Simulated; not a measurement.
# λ, α²F and ρ(T) of ZrB2 (P6/mmm), part 2 of 4

Each step names its level of theory.

So far. Step 2 (Relaxing cell and atoms): The largest force is now zero by symmetry and the largest stress component 0.0096 GPa. Step 3 (Tight relaxation): The largest force is now zero by symmetry and the largest stress component 0.0039 GPa, small enough for phonons. The relaxed cell has a = 3.172, c = 3.542 Å (conventional setting).

## (4) Phonons by linear response: q 2×2×2, k 6×6×4

Level of this step: DFT PBE, scalar-relativistic, plane waves, PAW.

Before any scattering is computed, the phonons show whether the structure is a minimum.

input.yaml reads:

```yaml
crystal:
  lattice:
    - [3.1715708854, 0.0, 0.0]
    - [-1.5857854427, 2.7466609567, 0.0]
    - [0.0, 0.0, 3.5420140007]
  atoms:
    - { symbol: Zr, position: [0.0, 0.0, 0.0] }
    - { symbol: B, position: [0.3333333333, 0.6666666667, 0.5] }
    - { symbol: B, position: [0.6666666667, 0.3333333333, 0.5] }
kpoints:
  mp_grid: { grid: [6, 6, 4] }
hamiltonian:
  xc: pbe
scf:
  occupations: { method: methfessel_paxton, width: 0.2 }
output:
  eigenvalues: true
phonons:
  method: dfpt
  qmesh: [2, 2, 2]
  temperatures: { t_max: 1000, t_step: 50 }
  qpath:
    path:
      - [[0.0, 0.0, 0.0], [0.5, 0.0, 0.0], [0.33333333, 0.33333333, 0.0], [0.0, 0.0, 0.0], [0.0, 0.0, 0.5], [0.5, 0.0, 0.5], [0.33333333, 0.33333333, 0.5], [0.0, 0.0, 0.5]]
      - [[0.5, 0.0, 0.5], [0.5, 0.0, 0.0]]
      - [[0.33333333, 0.33333333, 0.5], [0.33333333, 0.33333333, 0.0]]
    npoints: 10
```

On the command line:

```
$ dft run input.yaml --threads 4 --pin off --max-ram 10240MiB --backend cpu --events-out ev --progress --plain --runs-dir out
```

Numbers of over 12 decimals in the logs are rounded to 6 here.

Log:

```text
Warning: phonons: the dynamical matrix that this run interpolates holds no multipole term above the dipole-dipole one, and a site of this crystal is no centre of inversion, so its interpolated transverse optical and acoustic branches and sound speeds can stay off near Gamma, and the density of states and the thermodynamics with them. What a run solves at a wave vector of phonons.qpoints, Gamma apart, where the deck admits one, is free of this, and under fd what a larger phonons.supercell samples
[...]
Crystal: 3 atoms, lattice volume = 30.855 Å³
Basis set: ecut = 420 eV, 575 PW (Γ), exchange–correlation on 48×48×48 points (8 copies of the dense FFT grid, shifted against one another)
Bands: 13, of which v1, the nominal top of the filled ones, is band 9 counted from 1 (8 counted from 0)
Symmetry: 24 space group operations
k-points: 21 of 144
[...]
SCF iter   1: F=—  HF=-4498.673872 eV  |F-HF|=—  |Δ(HF+E_count)|=         —  Δρ=2.58e-3  dr2=1.95e-3  ethr=1.77e-3  ⟨swp⟩=4.9  Hψ=1326  notcnv=0
[...]
SCF iter   7: F=-4498.673458 eV  HF=-4498.673458 eV  |F-HF|=0.00e0  |Δ(HF+E_count)|=  1.44e-10  S|Δr|=    0.00e0  Δρ=1.78e-7  dr2=4.81e-12  ethr=1.00e-12  ⟨swp⟩=5.4  Hψ=1118  notcnv=0
SCF 1 converged in 7 iterations: F = -4498.673458 eV  dr2 = 4.81e-12
[...]
SCF iter   1: F=—  HF=-4498.673458 eV  |F-HF|=—  |Δ(HF+E_count)|=         —  Δρ=5.86e-7  dr2=5.07e-11  ethr=4.89e-8  ⟨swp⟩=3.1  Hψ=2189  notcnv=0
eigensolver tolerance schedule: the retry pair's looser diagonalisation over-reported the residual by 173505.05 of it (diagonalisation noise at an unbounded share of the residual, at the tolerance the schedule requests for it); recorded, not acted on — ethr = c·dr2/N_el stays at c = 1.0e-1
[...]
SCF iter   2: F=—  HF=-4498.673458 eV  |F-HF|=—  |Δ(HF+E_count)|=   6.35e-7  S|Δr|=    0.00e0  Δρ=4.51e-7  dr2=5.93e-11  ethr=1.00e-12  ⟨swp⟩=2.9  Hψ=608  notcnv=0
[...]
SCF iter   4: F=-4498.673458 eV  HF=-4498.673458 eV  |F-HF|=3.64e-12  |Δ(HF+E_count)|=  1.82e-12  S|Δr|=    0.00e0  Δρ=1.66e-7  dr2=5.48e-12  ethr=1.00e-12  ⟨swp⟩=2.0  Hψ=531  notcnv=0
SCF 2 converged in 4 iterations: F = -4498.673458 eV  dr2 = 5.48e-12
phonons: the bands overlap, so this run is a metal and interpolates without the dipole-dipole term. If the crystal is really an insulator or semiconductor, its LO-TO splitting is missing
NSCF: frozen V_eff on 21 k-points
[...]
DFPT response loops at q = (0, 0, 0) (fractional): preconditioner auto → Kerker (q_TF=auto, 2.494 Å⁻¹) (partly filled bands, converged f_vac=0.000); β = 1.00, the filter's whole step (`scf.mixing.beta` (0.50) is not read by the response loops under this deck's `scf.mixing.preconditioner`; to damp them name `kerker` or `kerker_dos`, under which they read `scf.mixing.beta`, and type it under 1.00, their step now; both keys bind the ground state too); Broyden in place of MSR1
[...]
SCF converged after 7 iterations
Stability not checked: this state was not tested for a lower state beside it, because cold or Methfessel-Paxton smearing, or corrected tetrahedra, fill the levels in a way that the test cannot read (fill_not_monotonic; see scf.lower_state_search)
Free energy (F): -4498.673458 eV
[...]
Internal energy: -4498.673766 eV  (E = F + TS)
E sigma→0 (E₀):  -4498.673535 eV
Entropy (-TS):   0.000308 eV (0.103 meV/atom)
Fermi energy:    15.367089 eV
[...]
--- Band table (eV; the first three rows and the last of 21) ---
  k-point 0: bands = [... 5 lower, 13.1271, 13.1271, 13.1572, 13.3649, 19.1146, 19.1146, 19.8837, 19.8837]
  k-point 1: bands = [... 5 lower, 10.5432, 13.6947, 13.6947, 15.7937, 17.0398, 17.0398, 18.3524, 18.3524]
  k-point 2: bands = [... 5 lower, 8.7872, 14.7731, 14.7731, 16.0770, 16.0770, 16.5252, 16.5252, 17.5191]
  k-point 20: bands = [... 5 lower, 7.0008, 10.7994, 13.0687, 13.0687, 19.7778, 21.7079, 21.7079, 22.2668]
--- Phonons (Γ-DFPT): 4 representative perturbations + reference (Σ response iterations 12) ---
  ASR residual: 1.486e-4 → 0.000e0 eV/Å²; symmetrization residual: 3.802e-7 eV/Å²
  ASR residual per site (eV/Å²): 1.49e-4 3.23e-5 3.23e-5
  Γ frequencies (cm⁻¹): 0.00 0.00 0.00 436.35 451.88 451.88 543.87 728.01 728.01
--- Phonons (arbitrary-q DFPT): 4 irreducible q on the 2×2×2 mesh ---
  q = [0.0000, 0.0000, 0.0000] (star 1, of the zone-centre solve; hermiticity 5.50e-8, symmetrization 8.90e-14): -0.00 -0.00 0.00 436.35 451.88 451.88 543.87 728.01 728.01
  q = [0.0000, 0.0000, -0.5000] (star 1, 4 solved perturbations in 120 linear systems a pass and spin channel, the states on 39 of 144 k-point pairs; hermiticity 5.62e-8, symmetrization 2.89e-8): 210.90 210.90 251.13 407.27 407.27 492.61 625.31 771.15 771.15
  q = [0.0000, -0.5000, 0.0000] (star 3, 6 solved perturbations on 39 of 144 k-point pairs; hermiticity 6.76e-8, symmetrization 3.49e-15): 205.28 230.21 288.19 494.37 498.94 512.56 647.56 677.46 724.58
[...]
sum rule: each row above includes the acoustic sum rule's correction from the zone centre's row sums; it moved no ω² by more than (0.90 cm⁻¹)²
  mesh force constants: q→R imaginary residual 1.04e-17; ASR residual 1.486e-4 → 0.000e0 eV/Å²; symmetrization residual 1.066e-14 eV/Å²
  interpolated dispersion: 93 rows × 9 modes
  density of states and harmonic sums: on the 22×22×18 q-mesh, interpolated from the force constants of a 2×2×2 supercell (no non-analytic term)
  largest difference from the sums on the solved wave vectors: F 5.18e-2 eV, S 8.41e-5 and C_V 3.23e-5 eV/K
  zero-point energy: 0.263647 eV/cell   skipped modes (ω ≤ 0): 3   left out of the sums: 3.83e-5 of the cell's modes: C_V's classical limit lies that fraction below 3 k_B per atom; for a crystal, a wire or a layer, F and S can be off by more, and a phonons.interpolated_qmesh denser along its periods is the remedy for the sampling
```

Run time: 6.7 s. Hardware: 4 threads of Arm Neoverse V2, shared host; peak memory 0.41 GiB; 24 s of CPU time.

In the SCF lines HF is the Harris–Foulkes energy and dr2 the Hartree energy of the density residual, in eV; the loop may stop once dr2 is under the threshold and the program's other checks hold. Hψ counts applications of the Hamiltonian.

Numbers from this step:

```
zero point energy                                                              : 0.2636 eV/cell
share of imaginary modes in the plain interpolation between solved wavevectors : 0
highest frequency, solved or plainly interpolated                              : 771.1 cm⁻¹
Debye temperature (second moment)                                              : 948 K
```

Solved on the 2×2×2 mesh alone; all other wavevectors are interpolated. The phonon branches at the labelled points (cm⁻¹):

| point | branch 1 | branch 2 | branch 3 | branch 4 | branch 5 | branch 6 | branch 7 | branch 8 | branch 9 |
| --- | --- | --- | --- | --- | --- | --- | --- | --- | --- |
| Γ | 0 | 0 | 0 | 436 | 452 | 452 | 544 | 728 | 728 |
| halfway | 165 | 169 | 232 | 460 | 467 | 526 | 545 | 696 | 741 |
| M | 205 | 230 | 288 | 494 | 499 | 513 | 648 | 678 | 725 |
| halfway | 223 | 234 | 279 | 497 | 498 | 554 | 654 | 675 | 702 |
| K | 240 | 256 | 256 | 498 | 498 | 625 | 652 | 652 | 677 |
| halfway | 185 | 187 | 245 | 466 | 486 | 521 | 563 | 693 | 737 |
| Γ | 0 | 0 | 0 | 436 | 452 | 452 | 544 | 728 | 728 |
| halfway | 140 | 140 | 181 | 433 | 433 | 464 | 586 | 750 | 750 |
| A | 211 | 211 | 251 | 407 | 407 | 493 | 625 | 771 | 771 |
| halfway | 231 | 232 | 237 | 453 | 509 | 518 | 614 | 742 | 761 |
| L | 220 | 249 | 261 | 512 | 535 | 593 | 650 | 700 | 712 |
| halfway | 219 | 254 | 262 | 543 | 549 | 585 | 652 | 691 | 698 |
| H | 218 | 261 | 261 | 565 | 565 | 611 | 651 | 651 | 694 |
| halfway | 228 | 237 | 242 | 475 | 515 | 538 | 610 | 736 | 752 |
| A | 211 | 211 | 251 | 407 | 407 | 493 | 625 | 771 | 771 |
| jump to L | 220 | 249 | 261 | 512 | 535 | 593 | 650 | 700 | 712 |
| halfway | 226 | 228 | 274 | 512 | 518 | 546 | 664 | 674 | 718 |
| M | 205 | 230 | 288 | 494 | 499 | 513 | 648 | 678 | 725 |
| jump to H | 218 | 261 | 261 | 565 | 565 | 611 | 651 | 651 | 694 |
| halfway | 229 | 258 | 258 | 533 | 533 | 618 | 652 | 652 | 686 |
| K | 240 | 256 | 256 | 498 | 498 | 625 | 652 | 652 | 677 |

The phonon branches as a text plot (rows in cm⁻¹):

```
    755 |   **                 *********        ******
    723 |***  ****    *********       ****      **    ******
    691 |   **  **********              ********      **  *******
    659 |     ********                   ******       ***********
    627 |           * *          *****  *    ***  ****      *****
    594 |    *     * * *       **     ******  ****    *
    562 |         *     *    **       *    ******      *    *
    530 |*****  **    *******        *******   ***    ****   **
    498 |  *  *********** *      ***** ***      * **********   **
    466 |*****         ******  **   ***          ***
    434 |***              *******  **              **
    402 |                        ***                 *
    369 |
    337 |
    305 |
    273 |     ****** ***                ********      *********
    241 |   ** *******  *       ************   ************* ****
    209 |     ****    ** *       ****  **********  ***** ****
    177 |  ***          * *    **
    145 |                *     *
    112 | **              *   *
     80 | *                * **
     48 |*                 * *
     16 |                   *
         Γ      M   K       Γ     A      L   H      A|L   M|H   K
```

Lowest modes at the softest wavevector of the mesh. Modes at q = (0.500, 0.000, 0.000), with each element's share of the kinetic energy:

```
mode  frequency (cm⁻¹)  Zr %  B %
   1             205.3   100    0
   2             230.2    99    1
   3             288.2   100    0
   4             494.4     1   99
   5             498.9     0  100
   6             512.6     0  100
```

Displacements in mode 1 (205.3 cm⁻¹), the largest set to 1, in the home cell:
```
Zr1 -0.58  1.00  0.00
B2  -0.05  0.08  0.00
B3   0.05 -0.08  0.00
```

Displacements in mode 2 (230.2 cm⁻¹), the largest set to 1, in the home cell:
```
Zr1  0.00  0.00  1.00
B2   0.00  0.00  0.21
B3   0.00  0.00 -0.21
```

Among the solved wavevectors the lowest mode, translations apart, is 205 cm⁻¹, so these are real on this k mesh.

(Part 2 of 4 ends here.)

[Logs are printed without paths, hosts, clocks, repeated set-up lines and the standing remarks that a program may print on its own settings, such as how far it seeks lower states.]

[Hosts, paths, dates, database ids (printed as entryN), source tags and the programs' standing remarks are cut or masked in the printed files.]
